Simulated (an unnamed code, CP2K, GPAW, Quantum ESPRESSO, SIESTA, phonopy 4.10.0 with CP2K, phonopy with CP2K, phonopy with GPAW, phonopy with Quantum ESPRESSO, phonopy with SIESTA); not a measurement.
# TaSb (Pm-3m): zone-centre modes from displaced atoms, part 3 of 3

Is this structure of TaSb (Pm-3m) stable at the zone centre, and do the programs agree?

Quantum ESPRESSO 7.5; DFT LDA, plane waves, GBRV ultrasoft pseudopotentials (first level; the others are named where they enter).

So far, highest optical zone-centre mode (no LO-TO term) (cm⁻¹): step 5 (force constants by phonopy, Quantum ESPRESSO LDA (own cell)) 154; step 8 (from forces to phonons, GPAW LDA (own cell)) 154; step 12 (force constants by phonopy, SIESTA LDA DZP (own cell)) 168.

The structure was built from a prototype and need not be the compound's stable phase.

## (14) Displaced cells, CP2K LDA DZVP-MOLOPT-SR-GTH

Gaussian orbitals (DZVP-MOLOPT-SR-GTH) carry the states and a plane-wave grid the density; both limit the forces.

This step: DFT LDA, Gaussian and plane waves, DZVP-MOLOPT-SR-GTH basis, GTH pseudopotentials (CP2K 2026.2).

File forces.py:

```python
import os
import numpy as np
from ase.io import read, write
from ase.units import Rydberg
from ase.calculators.cp2k import CP2K
from glob import glob

INP = '''&FORCE_EVAL
 &DFT
  &XC
   &XC_FUNCTIONAL PADE
   &END
  &END
  &MGRID
   REL_CUTOFF 60
  &END
  &QS
   EPS_DEFAULT 1E-12
  &END
  &KPOINTS
   SCHEME MONKHORST-PACK 12 12 12
   GAMMA_CENTERED T
  &END
  &SCF
   EPS_SCF 2E-8
   SCF_GUESS ATOMIC
   ADDED_MOS 8
   &DIAGONALIZATION
   &END
   &MIXING
    METHOD BROYDEN_MIXING
    ALPHA 0.2
    NBUFFER 10
   &END
   &SMEAR
    METHOD FERMI_DIRAC
    ELECTRONIC_TEMPERATURE 1160
   &END
  &END
 &END
&END'''

def calculator(label):
    return CP2K(command='mpirun -n 4 cp2k.psmp -s', label=label, xc=None, basis_set='DZVP-MOLOPT-SR-GTH', basis_set_file='BASIS_MOLOPT',
                potential_file='GTH_POTENTIALS', pseudo_potential='GTH-PADE', cutoff=800 * Rydberg, max_scf=200,
                stress_tensor=False, print_level='MEDIUM', inp=INP)

forces = []
for name in sorted(glob('POSCAR-*')):
    atoms = read(name, format='vasp')
    atoms.calc = calculator(name.replace('POSCAR', 'disp'))
    forces.append(atoms.get_forces())
    print(name, 'energy', round(atoms.get_potential_energy(), 6), 'eV  largest force', round(float(abs(forces[-1]).max()), 5), 'eV/A', flush=True)
    atoms.calc.close()
np.save('forces.npy', np.array(forces))
```

File POSCAR:

```
Sb Ta
 1.0000000000000000
     3.3547180999999981    0.0000000000000000    0.0000000000000000
     0.0000000000000000    3.3547180999999981    0.0000000000000000
     0.0000000000000000    0.0000000000000000    3.3547180999999981
 Sb  Ta 
   1   1
Direct
  0.0000000000000000  0.0000000000000000  0.0000000000000000
  0.5000000000000000  0.5000000000000000  0.5000000000000000
```

File displace.py:

```python
import phonopy
from phonopy.interface.calculator import read_crystal_structure, write_supercells_with_displacements

cell, info = read_crystal_structure('POSCAR', interface_mode='vasp')
ph = phonopy.Phonopy(cell, supercell_matrix=[1, 1, 1], primitive_matrix='P')
ph.generate_displacements(distance=0.03)
write_supercells_with_displacements('vasp', ph.supercell, ph.supercells_with_displacements)
ph.save('phonopy_disp.yaml')
print(len(ph.supercells_with_displacements), 'displaced supercells of', len(ph.supercell), 'atoms')
```

Run with:

```
$ python displace.py
$ python forces.py
```

Output:

```text
POSCAR-001 energy -1740.47631 eV  largest force 0.1821 eV/A
POSCAR-002 energy -1740.47631 eV  largest force 0.1821 eV/A
```

Worked out from the results:

```yaml
net_force_left_over_by_displaced_cell: 0, 0 eV/Å
```

The largest force component is 0.18 eV/Å.

## (15) Force constants by phonopy, CP2K LDA DZVP-MOLOPT-SR-GTH

File phonons.py:

```python
import numpy as np
import phonopy

ph = phonopy.load('phonopy_disp.yaml', produce_fc=False, is_nac=False)
f = np.load('forces.npy')
ph.forces = f - f.mean(axis=1, keepdims=True)
ph.produce_force_constants()
ph.symmetrize_force_constants()
ph.run_qpoints([[0, 0, 0]])
print('THz', np.round(ph.qpoints.frequencies[0], 3))
ph.set_irreps([0, 0, 0], degeneracy_tolerance=0.05)
ph.show_irreps()
```

Run with:

```
$ python phonons.py
```

Output:

```text
THz [0.    0.    0.    4.515 4.515 4.515]

-------------------------------
  Irreducible representations
-------------------------------
q-point: [0. 0. 0.]
Point group: m-3m
Point group at q-point: m-3m

Original rotation matrices:

     1         2         3         4         5         6
 --------  --------  --------  --------  --------  --------
  1  0  0  -1  0  0   0 -1  0   0  1  0  -1  0  0   1  0  0
  0  1  0   0 -1  0   1  0  0  -1  0  0   0 -1  0   0  1  0
  0  0  1   0  0 -1   0  0  1   0  0 -1   0  0  1   0  0 -1

     7         8         9        10        11        12
 --------  --------  --------  --------  --------  --------
[...]
13        14        15        16        17        18
 --------  --------  --------  --------  --------  --------
[...]
37        38        39        40        41        42
[...]
43        44        45        46        47        48
[...]
Transformation matrix:

 1.000  0.000  0.000
 0.000  1.000  0.000
 0.000  0.000  1.000

Rotation matrices after transformation matrix:

[...]
C4        S4       C4^2       sgh       C2        sgd
[...]
C4^2       sgh       C2        sgd       C3        S6
[...]
C2        sgd       C3        S6        C4        S4
[...]
C3        S6        C2        sgd       C3        S6
[...]
C4        S4        C3        S6        C4        S4
[...]
C3        S6        C2        sgd       C3        S6
 --------  --------  --------  --------  --------  --------
[...]
C2        sgd       C3        S6        C4        S4
 --------  --------  --------  --------  --------  --------
[...]
0  0 -1   0  0  1   0  0 -1   0  0  1   0  0 -1   0  0  1
  0 -1  0   0  1  0  -1  0  0   1  0  0   0  1  0   0 -1  0

Character table:

  1 (  -0.000): T1u
    ( 3,   0.0) ( 3, 180.0) ( 1,   0.0) ( 1, 180.0) ( 1, 180.0) ( 1,   0.0)
    ( 1,   0.0) ( 1, 180.0) ( 1, 180.0) ( 1,   0.0) ( 1, 180.0) ( 1,   0.0)
    ( 1, 180.0) ( 1,   0.0) ( 1, 180.0) ( 1,   0.0) ( 0,   0.0) ( 0,   0.0)
[...]
4 (   4.515): T1u
[...]
( 0,   0.0) ( 0,   0.0) ( 1, 180.0) ( 1,   0.0) ( 0,   0.0) ( 0,   0.0)
    ( 1, 180.0) ( 1,   0.0) ( 0,   0.0) ( 0,   0.0) ( 1,   0.0) ( 1, 180.0)
```

Worked out from the results:

* highest optical zone-centre mode (no LO-TO term): 150.6 cm⁻¹
* lowest optical zone-centre mode: 150.6 cm⁻¹

No LO-TO term; unit eigenvectors of the mass-weighted matrix. The modes at Γ (shares of kinetic energy by element, %):

| mode | frequency (cm⁻¹) | symmetry | Sb % | Ta % |
| --- | --- | --- | --- | --- |
| 1 | 0.0 | T1u | 40 | 60 |
| 2 | 0.0 | T1u | 40 | 60 |
| 3 | 0.0 | T1u | 40 | 60 |
| 4 | 150.6 | T1u | 60 | 40 |
| 5 | 150.6 | T1u | 60 | 40 |
| 6 | 150.6 | T1u | 60 | 40 |

The highest optical mode goes from 154 cm⁻¹ in the first level to 151 cm⁻¹ in the same cell.

## (16) Side by side: Quantum ESPRESSO LDA GBRV ultrasoft 40 (own cell) and CP2K LDA DZVP-MOLOPT-SR-GTH 800

Worked out from the results:

```
root-mean-square difference : 3.27 cm⁻¹
largest difference          : 3.27 cm⁻¹
```

Optical modes, paired by symmetry label. Frequencies side by side, by row:

| q (reciprocal lattice) | mode | Quantum ESPRESSO LDA GBRV ultrasoft 40 (own cell) (cm⁻¹) | CP2K LDA DZVP-MOLOPT-SR-GTH 800 (cm⁻¹) |
| --- | --- | --- | --- |
| 0 0 0 | 4 | 153.9 | 150.6 |
| 0 0 0 | 5 | 153.9 | 150.6 |
| 0 0 0 | 6 | 153.9 | 150.6 |

The largest difference on the solved modes is 3.3 cm⁻¹, 2.1 % of the first level's highest frequency, on a mode that goes from 154 to 151 cm⁻¹.

## (17) The ladder

Results are set side by side.

Optical modes at the zone centre, no LO-TO term. Levels:

| level | volume (Å³/atom) | highest (cm⁻¹) | median (cm⁻¹) | lowest optical (cm⁻¹) | imaginary modes |
| --- | --- | --- | --- | --- | --- |
| Quantum ESPRESSO LDA GBRV ultrasoft 40 (own cell) | 18.88 | 153.9 | 153.9 | 153.9 | 0 |
| GPAW LDA 500 (own cell) | 18.76 | 153.6 | 153.6 | 153.6 | 0 |
| SIESTA LDA DZP (own cell) | 18.48 | 167.5 | 167.5 | 167.5 | 0 |
| CP2K LDA DZVP-MOLOPT-SR-GTH 800 | 18.88 | 150.6 | 150.6 | 150.6 | 0 |

The highest mode spans 150.6 to 167.5 cm⁻¹ over the rows.

## (18) Outcome

```yaml
space_group_after_relaxation: Pm-3m
highest_and_lowest_optical_mode_quantum_espresso_lda_gbrv_ultrasoft_40_own_cell: 154 and 154 cm⁻¹
highest_and_lowest_optical_mode_gpaw_lda_500_own_cell: 154 and 154 cm⁻¹
highest_and_lowest_optical_mode_siesta_lda_dzp_own_cell: 168 and 168 cm⁻¹
highest_and_lowest_optical_mode_cp2k_lda_dzvp_molopt_sr_gth_800: 151 and 151 cm⁻¹
highest_optical_zone_centre_mode_no_lo_to_term_first_level: 153.9 cm⁻¹
```

With Quantum ESPRESSO LDA the optical modes of TaSb at the zone centre lie at 154 cm⁻¹, so it is stable at Γ. In the first level's cell, CP2K LDA DZVP-MOLOPT-SR-GTH 800 misses Quantum ESPRESSO LDA GBRV ultrasoft 40 by 2.1 % of its highest frequency (root mean square). Each in its own relaxed cell, GPAW LDA 500 misses Quantum ESPRESSO LDA GBRV ultrasoft 40 by 0.19 %, and SIESTA LDA DZP, the farthest, misses it by 8.9 % of its highest frequency (root mean square). Of the further levels GPAW LDA 500 (own cell) and CP2K LDA DZVP-MOLOPT-SR-GTH 800 stand closest, 1.9 % apart by the same measure. Where modes are paired by rank, a crossing of modes can hide larger changes than these shares show. No row of the table has an imaginary mode at the zone centre; other wavevectors were not solved. These are harmonic frequencies at zero temperature: anharmonic shifts and linewidths and thermal expansion are left out. Spin-orbit coupling is left out, which can matter for the heavy elements here. In a metal the frequencies hang on the k mesh and the smearing, most of all near Kohn anomalies. The unnamed code's run uses PAW files made for PBE under another functional. The structure is a hypothetical one, built on a prototype. The electrons are smeared by 0.0999611 and 0.1 eV in the forces, which acts like an electron temperature; in a metal or semimetal, modes can move by several per cent with it and with the k mesh.

[Host names and launcher messages were left out of these logs when they were recorded.]

[Logs are printed without paths, hosts, clocks, repeated set-up lines and the standing remarks that a program may print on its own settings, such as how far it seeks lower states.]

[Hosts, paths, dates, database ids (printed as entryN), source tags and the programs' standing remarks are cut or masked in the printed files.]
